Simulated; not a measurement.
# Simulated STM of Pt(100)-(2x1)-Au surface alloy

Aim: Tersoff-Hamann images and vacuum spectra of Pt(100)-(2x1)-Au surface alloy.

Program: an electronic-structure code. Level of theory: plane-wave DFT, PBE-D3(BJ), built-in PAW, in the first sound run; inputs show where later runs differ. Results are calculated unless marked as measured.

This is a report of a sequence of runs, with most program output left out.

## (1) Set-up

The cell holds 8 atoms: 7 Pt and 1 Au. Cell: a = 5.544 Å, b = 2.772 Å, c = 23.180 Å, α = 90.0°, β = 90.0°, γ = 90.0°. Vacuum lies along c.

## (2) Relaxation

The structure is relaxed first, because levels and dipoles at a surface follow the positions of the outer atoms.

File input.yaml:

```yaml
crystal:
  lattice:
    - [5.5437171645, 0.0, 0.0]
    - [0.0, 2.7718585823, 0.0]
    - [0.0, 0.0, 23.18]
  atoms:
    - { symbol: Pt, position: [0.25, 0.5, 0.3666954271] }
    - { symbol: Pt, position: [0.75, 0.5, 0.3666954271] }
    - { symbol: Pt, position: [0.0, 0.0, 0.4512510785] }
    - { symbol: Pt, position: [0.5, 0.0, 0.4512510785] }
    - { symbol: Pt, position: [0.25, 0.5, 0.5358067299] }
    - { symbol: Pt, position: [0.75, 0.5, 0.5358067299] }
    - { symbol: Pt, position: [0.0, 0.0, 0.6203623814] }
    - { symbol: Au, position: [0.5, 0.0, 0.6333045729] }
kpoints:
  mp_grid: { grid: [5, 10, 1] }
hamiltonian:
  xc: pbe
  dispersion: d3bj
scf:
  occupations: { method: fermi_dirac, width: 0.1 }
  convergence: { dr2_threshold: 1.0e-08 }
efield:
  axis: 3
  dipole_correction: true
  ramp_position: 0.97
  ramp_width: 0.06
relax:
  f_tol: 0.015
  max_steps: 90
  constraints: [{ sites: [0, 1, 2, 3] }]
output:
  write_potential: true
  write_density: true
  volumetric_format: npy
```

Run with:

```
$ dft run input.yaml --threads 4 --pin off --max-ram 6144MiB --backend cpu --events-out ev --progress --plain --runs-dir out
```

It took 65 s on 4 threads of Arm Neoverse V1, shared host; peak memory 1.1 GiB; 4.3 min of CPU time.

Relaxation path:

| step | energy less that of the first step (eV) | largest force component (eV/Å) |
| --- | --- | --- |
| 1 | 0.0000 | 0.3824 |
| 2 | 0.0489 | 0.9008 |
| 3 | -0.0303 | 0.0798 |
| 4 | -0.0311 | 0.0148 |

Relaxation step 2 was tried and not accepted.

Forces are held to the 4 operations that the run works with; a distortion that breaks them can't arise in this run.

The atoms that moved most (Å):

| atom | dx | dy | dz | length |
| --- | --- | --- | --- | --- |
| Au8 | 0.000 | 0.000 | -0.076 | 0.076 |
| Pt7 | 0.000 | 0.000 | -0.033 | 0.033 |
| Pt5 | 0.020 | 0.000 | 0.014 | 0.024 |
| Pt6 | -0.020 | 0.000 | 0.014 | 0.024 |

This step gave:

- energy at zero smearing: -100811.5473 eV
- work function, upper face: 5.454 eV
- work function, lower face: 5.630 eV
- dipole along the normal: 0.01494 e·Å
- step between the vacuum levels: -0.1759 eV

The relaxation took 4 steps and lowered the energy by 0.031 eV; the largest force on the free atoms ends at 0.015 eV/Å.

The work function of the upper face is 5.45 eV.

## (3) Band densities for the images

This step: plane-wave DFT, PBE-D3(BJ), built-in PAW; Tersoff-Hamann images.

In the Tersoff-Hamann model the current follows the density of the states between the Fermi level and the bias, at the tip's place. That density is a faint tail, so the mesh is dense, empty bands are added and converged tightly, and narrow windows give the spectrum.

File input.yaml:

```yaml
crystal:
  lattice:
    - [5.5437171645, 0.0, 0.0]
    - [0.0, 2.7718585823, 0.0]
    - [0.0, 0.0, 23.18]
  atoms:
    - { symbol: Pt, position: [0.25, 0.5, 0.3666954271] }
    - { symbol: Pt, position: [0.75, 0.5, 0.3666954271] }
    - { symbol: Pt, position: [0.0, 0.0, 0.4512510785] }
    - { symbol: Pt, position: [0.5, 0.0, 0.4512510785] }
    - { symbol: Pt, position: [0.2535300533, 0.5, 0.5364123802] }
    - { symbol: Pt, position: [0.7464699467, 0.5, 0.5364123802] }
    - { symbol: Pt, position: [0.0, 0.0, 0.6189528233] }
    - { symbol: Au, position: [0.5, 0.0, 0.6300390172] }
kpoints:
  mp_grid: { grid: [12, 22, 1] }
hamiltonian:
  xc: pbe
  dispersion: d3bj
scf:
  occupations: { method: fermi_dirac, width: 0.05 }
  convergence: { dr2_threshold: 1.0e-09 }
  n_extra_bands: 18
efield:
  axis: 3
  dipole_correction: true
  ramp_position: 0.97
  ramp_width: 0.06
output:
  band_densities:
    - { e_range: [-0.2, 0] }
    - { e_range: [-0.7, 0] }
    - { e_range: [-1.5, 0] }
    - { e_range: [0, 0.2] }
    - { e_range: [0, 0.7] }
    - { e_range: [0, 1.5] }
    - { e_range: [-2.0, -1.8] }
    - { e_range: [-1.8, -1.6] }
    - { e_range: [-1.6, -1.4] }
    - { e_range: [-1.4, -1.2] }
    - { e_range: [-1.2, -1.0] }
    - { e_range: [-1.0, -0.8] }
    - { e_range: [-0.8, -0.6] }
    - { e_range: [-0.6, -0.4] }
    - { e_range: [-0.4, -0.2] }
    - { e_range: [0.2, 0.4] }
    - { e_range: [0.4, 0.6] }
    - { e_range: [0.6, 0.8] }
    - { e_range: [0.8, 1.0] }
    - { e_range: [1.0, 1.2] }
    - { e_range: [1.2, 1.4] }
    - { e_range: [1.4, 1.6] }
    - { e_range: [1.6, 1.8] }
    - { e_range: [1.8, 2.0] }
  band_residual_tolerance: 0.0001
  dos: { projected: true, e_range: [-5, 4] }
  write_potential: true
  write_density: true
  volumetric_format: npy
```

Wall time 2.1 min (4 threads); peak memory 2.8 GiB; 8.5 min of CPU time.

Numbers from this step:

- energy at zero smearing: -100811.5454 eV
- work function, upper face: 5.475 eV
- work function, lower face: 5.658 eV
- dipole along the normal: 0.01557 e·Å
- decay constant at -0.2 V: 1.254 Å⁻¹
- decay constant at -0.7 V: 1.288 Å⁻¹
- decay constant at -1.5 V: 1.328 Å⁻¹
- decay constant at +0.2 V: 1.238 Å⁻¹
- decay constant at +0.7 V: 1.196 Å⁻¹
- decay constant at +1.5 V: 1.149 Å⁻¹
- step between the vacuum levels: -0.1834 eV

Tip height over the top atom over a1 and a2. Constant current at the density 8.850e-07 e/Å^3, sample bias +0.2 V.

Ten even steps from '_' (4.477 Å) to '@' (4.534 Å):
```
----------==++##%%@@@@@@%%##++==--------
----------==++##%%@@@@@@%%##++==--------
::::::::::--++**%%%%@@%%%%**++--::::::::
::::::::::--==**##%%%%%%##**==--::::::::
::......::::==++**##%%##**++==::::......
..........::--==**######**==--::........
....____....::==++**##**++==::....____..
__________..::--++******++--::..________
__________..::--++++**++++--::..________
____________::--==++**++==--::__________
__________..::--++++**++++--::..________
__________..::--++******++--::..________
....____....::==++**##**++==::....____..
..........::--==**######**==--::........
::......::::==++**##%%##**++==::::......
::::::::::--==**##%%%%%%##**==--::::::::
::::::::::--++**%%%%@@%%%%**++--::::::::
----------==++##%%@@@@@@%%##++==--------
----------==++##%%@@@@@@%%##++==--------
----------==++##%%@@@@@@%%##++==--------
```
Columns: a1 from 0 to 0.95; rows upwards: a2 from 0 to 0.95.

Tip height over the top atom over a1 and a2. Constant current at the density 1.530e-04 e/Å^3, sample bias +0.7 V.

Ten even steps from '_' (2.91 Å) to '@' (3.12 Å):
```
====------==++##%%@@@@@@%%##++==------==
====--------++**%%@@@@@@%%**++--------==
==----::::--==**##@@@@@@##**==--::::----
----::::::--==**##%%%%%%##**==--::::::--
--::::....::--++**%%%%%%**++--::....::::
::::........--==**######**==--........::
::....____..::==++**##**++==::..____....
......______::--++******++--::______....
....________..--++******++--..________..
....________..--++******++--..________..
....________..--++******++--..________..
......______::--++******++--::______....
::....____..::==++**##**++==::..____....
::::........--==**######**==--........::
--::::....::--++**%%%%%%**++--::....::::
----::::::--==**##%%%%%%##**==--::::::--
==----::::--==**##@@@@@@##**==--::::----
====--------++**%%@@@@@@%%**++--------==
====------==++##%%@@@@@@%%##++==------==
======----==++##%%@@@@@@%%##++==----====
```
Columns: a1 from 0 to 0.95; rows upwards: a2 from 0 to 0.95.

Tip height over the top atom over a1 and a2. Constant current at the density 1.258e-06 e/Å^3, sample bias -0.2 V.

Values in Å, 12 rows by 16 columns, each cell a mean:
```
4.476 4.477 4.481 4.489 4.504 4.521 4.536 4.548 4.551 4.546 4.534 4.518 4.499 4.487 4.480 4.477
4.472 4.474 4.478 4.486 4.501 4.517 4.533 4.544 4.548 4.543 4.531 4.515 4.496 4.484 4.477 4.473
4.467 4.469 4.473 4.482 4.497 4.513 4.529 4.541 4.545 4.539 4.526 4.510 4.492 4.480 4.472 4.469
4.462 4.463 4.468 4.475 4.491 4.507 4.523 4.535 4.539 4.533 4.521 4.505 4.486 4.474 4.467 4.462
4.457 4.459 4.463 4.471 4.487 4.504 4.520 4.531 4.535 4.530 4.517 4.501 4.482 4.470 4.462 4.458
4.455 4.457 4.461 4.469 4.485 4.502 4.518 4.529 4.533 4.528 4.515 4.499 4.480 4.468 4.460 4.456
4.456 4.458 4.462 4.470 4.486 4.503 4.519 4.530 4.534 4.528 4.516 4.500 4.481 4.469 4.461 4.457
4.460 4.461 4.466 4.474 4.490 4.506 4.522 4.534 4.537 4.532 4.519 4.503 4.485 4.472 4.465 4.461
4.465 4.466 4.471 4.479 4.494 4.510 4.526 4.538 4.542 4.536 4.524 4.508 4.490 4.477 4.470 4.466
4.470 4.472 4.476 4.484 4.500 4.516 4.532 4.543 4.547 4.542 4.529 4.513 4.495 4.483 4.475 4.472
4.475 4.476 4.480 4.488 4.503 4.520 4.535 4.546 4.550 4.545 4.533 4.517 4.499 4.486 4.479 4.475
4.477 4.478 4.482 4.490 4.505 4.522 4.537 4.548 4.552 4.547 4.535 4.519 4.500 4.488 4.481 4.477
```
Columns: a1 from 0 to 0.95; rows upwards: a2 from 0 to 0.95.

Tip height over the top atom over a1 and a2. Constant current at the density 2.721e-04 e/Å^3, sample bias -1.5 V.

Values in Å, 12 rows by 16 columns, each cell a mean:
```
3.05 3.04 3.02 3.00 2.99 3.02 3.05 3.07 3.08 3.07 3.04 3.01 2.99 3.00 3.02 3.04
3.04 3.03 3.01 2.98 2.98 3.00 3.04 3.06 3.07 3.06 3.03 3.00 2.98 2.99 3.01 3.03
3.02 3.01 2.99 2.97 2.97 2.99 3.02 3.04 3.05 3.04 3.01 2.98 2.96 2.97 2.99 3.02
3.00 2.99 2.97 2.95 2.94 2.96 2.99 3.02 3.03 3.02 2.99 2.96 2.94 2.95 2.98 3.00
2.99 2.98 2.96 2.93 2.93 2.95 2.98 3.00 3.01 3.00 2.97 2.94 2.93 2.94 2.96 2.98
2.98 2.97 2.95 2.93 2.92 2.94 2.97 2.99 3.00 2.99 2.96 2.93 2.92 2.93 2.95 2.98
2.99 2.98 2.95 2.93 2.92 2.94 2.97 3.00 3.01 2.99 2.97 2.94 2.92 2.93 2.96 2.98
3.00 2.99 2.97 2.94 2.94 2.96 2.99 3.01 3.02 3.01 2.98 2.95 2.94 2.95 2.97 2.99
3.01 3.00 2.98 2.96 2.96 2.98 3.01 3.03 3.04 3.03 3.00 2.97 2.95 2.96 2.99 3.01
3.03 3.02 3.00 2.98 2.98 3.00 3.03 3.06 3.07 3.05 3.02 2.99 2.97 2.98 3.00 3.03
3.04 3.03 3.01 2.99 2.99 3.01 3.04 3.07 3.08 3.07 3.04 3.01 2.99 2.99 3.02 3.04
3.05 3.04 3.02 3.00 3.00 3.02 3.05 3.08 3.09 3.07 3.05 3.01 2.99 3.00 3.02 3.04
```
Columns: a1 from 0 to 0.95; rows upwards: a2 from 0 to 0.95.

Density over a1 and a2. Constant height 4.5 Å over the top atom, sample bias -0.7 V.

Values in units of 1e-6 e/Å³, 12 rows by 16 columns, each cell a mean:
```
3.1 3.1 3.1 3.1 3.1 3.2 3.3 3.4 3.4 3.4 3.3 3.2 3.1 3.1 3.1 3.1
3.1 3.1 3.1 3.1 3.1 3.2 3.3 3.4 3.4 3.4 3.3 3.2 3.1 3.1 3.1 3.1
3.1 3.1 3.0 3.0 3.1 3.2 3.3 3.3 3.4 3.3 3.2 3.1 3.1 3.0 3.0 3.1
3.0 3.0 3.0 3.0 3.0 3.1 3.2 3.3 3.3 3.3 3.2 3.1 3.0 3.0 3.0 3.0
3.0 3.0 3.0 3.0 3.0 3.1 3.2 3.3 3.3 3.2 3.2 3.1 3.0 3.0 3.0 3.0
3.0 3.0 3.0 3.0 3.0 3.1 3.2 3.2 3.3 3.2 3.1 3.1 3.0 3.0 3.0 3.0
3.0 3.0 3.0 3.0 3.0 3.1 3.2 3.3 3.3 3.2 3.2 3.1 3.0 3.0 3.0 3.0
3.0 3.0 3.0 3.0 3.0 3.1 3.2 3.3 3.3 3.3 3.2 3.1 3.0 3.0 3.0 3.0
3.1 3.0 3.0 3.0 3.1 3.1 3.2 3.3 3.3 3.3 3.2 3.1 3.0 3.0 3.0 3.0
3.1 3.1 3.1 3.1 3.1 3.2 3.3 3.4 3.4 3.3 3.3 3.2 3.1 3.1 3.1 3.1
3.1 3.1 3.1 3.1 3.1 3.2 3.3 3.4 3.4 3.4 3.3 3.2 3.1 3.1 3.1 3.1
3.1 3.1 3.1 3.1 3.1 3.2 3.3 3.4 3.4 3.4 3.3 3.2 3.1 3.1 3.1 3.1
```
Columns: a1 from 0 to 0.95; rows upwards: a2 from 0 to 0.95.

The local density of states 4 A over the top atom by energy, zero at the Fermi level; values in e/(Å³ eV):

| energy (eV) | mean over the cell | over Au (atom 8) | over Pt (atom 7) |
| --- | --- | --- | --- |
| -1.90 | 5.3e-6 | 9.3e-6 | 2.8e-6 |
| -1.70 | 5.6e-6 | 9.4e-6 | 2.8e-6 |
| -1.50 | 8.2e-6 | 1.3e-5 | 4.4e-6 |
| -1.30 | 8.9e-6 | 1.2e-5 | 7.1e-6 |
| -1.10 | 8.9e-6 | 1.1e-5 | 7.8e-6 |
| -0.90 | 1.2e-5 | 1.2e-5 | 1.5e-5 |
| -0.70 | 1.4e-5 | 1.1e-5 | 1.9e-5 |
| -0.50 | 1.4e-5 | 1.6e-5 | 1.4e-5 |
| -0.30 | 1.2e-5 | 1.6e-5 | 1.1e-5 |
| -0.10 | 2.2e-5 | 2.7e-5 | 2.1e-5 |
| 0.10 | 1.5e-5 | 1.7e-5 | 1.6e-5 |
| 0.30 | 2.3e-5 | 2.7e-5 | 2.3e-5 |
| 0.50 | 1.6e-5 | 2.0e-5 | 1.3e-5 |
| 0.70 | 2.4e-5 | 2.8e-5 | 2.1e-5 |
| 0.90 | 3.6e-5 | 4.5e-5 | 3.2e-5 |
| 1.10 | 2.7e-5 | 3.5e-5 | 2.2e-5 |
| 1.30 | 4.5e-5 | 5.3e-5 | 4.1e-5 |
| 1.50 | 4.3e-5 | 5.2e-5 | 3.8e-5 |
| 1.70 | 4.8e-5 | 6.0e-5 | 4.1e-5 |
| 1.90 | 4.8e-5 | 6.5e-5 | 3.7e-5 |

States from -1.5 to 0 eV. The planar mean of the window's density by height over the top atom:

| height over the top atom (Å) | planar mean of the window's density (e/Å³) |
| --- | --- |
| 1.50 | 0.0124 |
| 1.75 | 0.00667 |
| 2.00 | 0.00355 |
| 2.25 | 0.00188 |
| 2.50 | 9.9e-4 |
| 2.75 | 5.2e-4 |
| 3.00 | 2.7e-4 |
| 3.25 | 1.4e-4 |
| 3.50 | 7.3e-5 |
| 3.75 | 3.8e-5 |
| 4.00 | 1.9e-5 |
| 4.25 | 1.0e-5 |
| 4.50 | 5.1e-6 |
| 4.75 | 2.6e-6 |
| 5.00 | 1.3e-6 |
| 5.25 | 6.9e-7 |
| 5.50 | 3.5e-7 |
| 5.75 | 1.8e-7 |
| 6.00 | 9.3e-8 |
| 6.25 | 4.8e-8 |
| 6.50 | 2.5e-8 |
| 6.75 | 1.3e-8 |
| 7.00 | 6.7e-9 |

Projected DOS per atom over height of the atomic layer and energy from the Fermi level. Layers: Pt2 Pt2 Pt2 PtAu from below.

Ten even steps from '_' (0.14 states/eV) to '@' (2.33 states/eV), each cell a mean:
```
________
________
________
________
________
________
________
..______
......__
##%%##==
++****==
@@******
@@==++**
%%--****
%%====%%
@@====@@
++----%%
%%%%##@@
++**##%%
==****%%
==++++**
--====++
```
Columns: height of the atomic layer (Å) from 8.5 to 14.5; rows upwards: energy from the Fermi level (eV) from -4.97 to 3.92.

Band density in the ca plane at fractional y = 0.000, with atoms of Pt and Au within 0.2 Å of it.

Ten steps, logarithmic in the rise over the least value, from '0' (0.00 Å⁻³) to '9' (0.17 Å⁻³), each cell a mean:
```
00111101479997410025899875310000000000000000
00112211368886311114787764210000000000000000
01122221145654111111355543210000000000000000
01122221122331111111123332110000000000000000
01122111245653111111124322110000000000000000
00111111368886311111246643210000000000000000
00011002589997410001357754310000000000000000
00011002589998410001357654310000000000000000
00111111479997311100257743210000000000000000
01111111357775211111135532210000000000000000
01122111123432112111122222110000000000000000
01122221123442111111234433210000000000000000
01122211257775211113566654210000000000000000
00111111479997410015898875310000000000000000
00011001479997410026899875310000000000000000
```
Columns run along c (16.0 Å, from fractional 0.28 to 0.97 of the cell), rows up along a (5.5 Å). Atoms in or near the plane, at fractional coordinates: Pt at (0.45, 0.00), Pt at (0.45, 0.50), Pt at (0.62, 0.00), Au at (0.63, 0.50).

Band density in the ca plane at fractional y = 0.000, with atoms of Pt and Au within 0.2 Å of it.

Ten steps, logarithmic in the rise over the least value, from '0' (0.00 Å⁻³) to '9' (0.54 Å⁻³), each cell a mean:
```
00111112589997410026999985310000000000000000
01122211368886311114788764310000000000000000
01222211135553112211455543210000000000000000
01233221112321112221123332110000000000000000
01223221135553112211124432110000000000000000
01122211357875211111247643210000000000000000
01111112578987410101467754310000000000000000
00111102588998510001467755310000000000000000
01122111468886311111357754210000000000000000
01222221246764211211135532210000000000000000
01233221123431112221122322110000000000000000
01223221123432112211244432110000000000000000
01122211257765211113577654210000000000000000
00111111478987411025899875310000000000000000
00111102589998520037999986310000000000000000
```
Columns run along c (16.0 Å, from fractional 0.28 to 0.97 of the cell), rows up along a (5.5 Å). Atoms in or near the plane, at fractional coordinates: Pt at (0.45, 0.00), Pt at (0.45, 0.50), Pt at (0.62, 0.00), Au at (0.63, 0.50).

Band density in the ca plane at fractional y = 0.000, with atoms of Pt and Au within 0.2 Å of it.

Ten steps, logarithmic in the rise over the least value, from '0' (0.0 Å⁻³) to '9' (1.2 Å⁻³), each cell a mean:
```
00112112578887410036999985310000000000000000
01122222357875311114688764210000000000000000
01233322134543112212456543210000000000000000
01233322112321112221123332100000000000000000
01233322134543112221134433210000000000000000
01122222357875311211356654210000000000000000
00112112478887410101477765310000000000000000
00111112588888510001578765310000000000000000
01122222467876311111367764210000000000000000
01223322246764212221245543210000000000000000
01233332123432112221123332110000000000000000
01233322123432112221244432110000000000000000
01223322246764212113577653210000000000000000
01122212468886411125899875310000000000000000
00111112588988510037999986310000000000000000
```
Columns run along c (16.0 Å, from fractional 0.28 to 0.97 of the cell), rows up along a (5.5 Å). Atoms in or near the plane, at fractional coordinates: Pt at (0.45, 0.00), Pt at (0.45, 0.50), Pt at (0.62, 0.00), Au at (0.63, 0.50).

By hand: a state at energy E under a flat barrier decays with κ = 0.512 √(barrier in eV) Å⁻¹. For the window at +0.2 V the mean barrier is 5.48 − (+0.10) = 5.38 eV, so κ = 1.19 Å⁻¹ for states at the zone centre; the fit gives 1.24 Å⁻¹. It is larger, as for states with momentum along the surface, which decay faster.

Over the biases and setpoints the corrugation runs from 0.057 to 0.26 Å.

[end of part 1 of 2]

[Logs are printed without paths, hosts, clocks, repeated set-up lines and the standing remarks that a program may print on its own settings, such as how far it seeks lower states.]

[Hosts, paths, dates, database ids (printed as entryN), source tags and the programs' standing remarks are cut or masked in the printed files.]
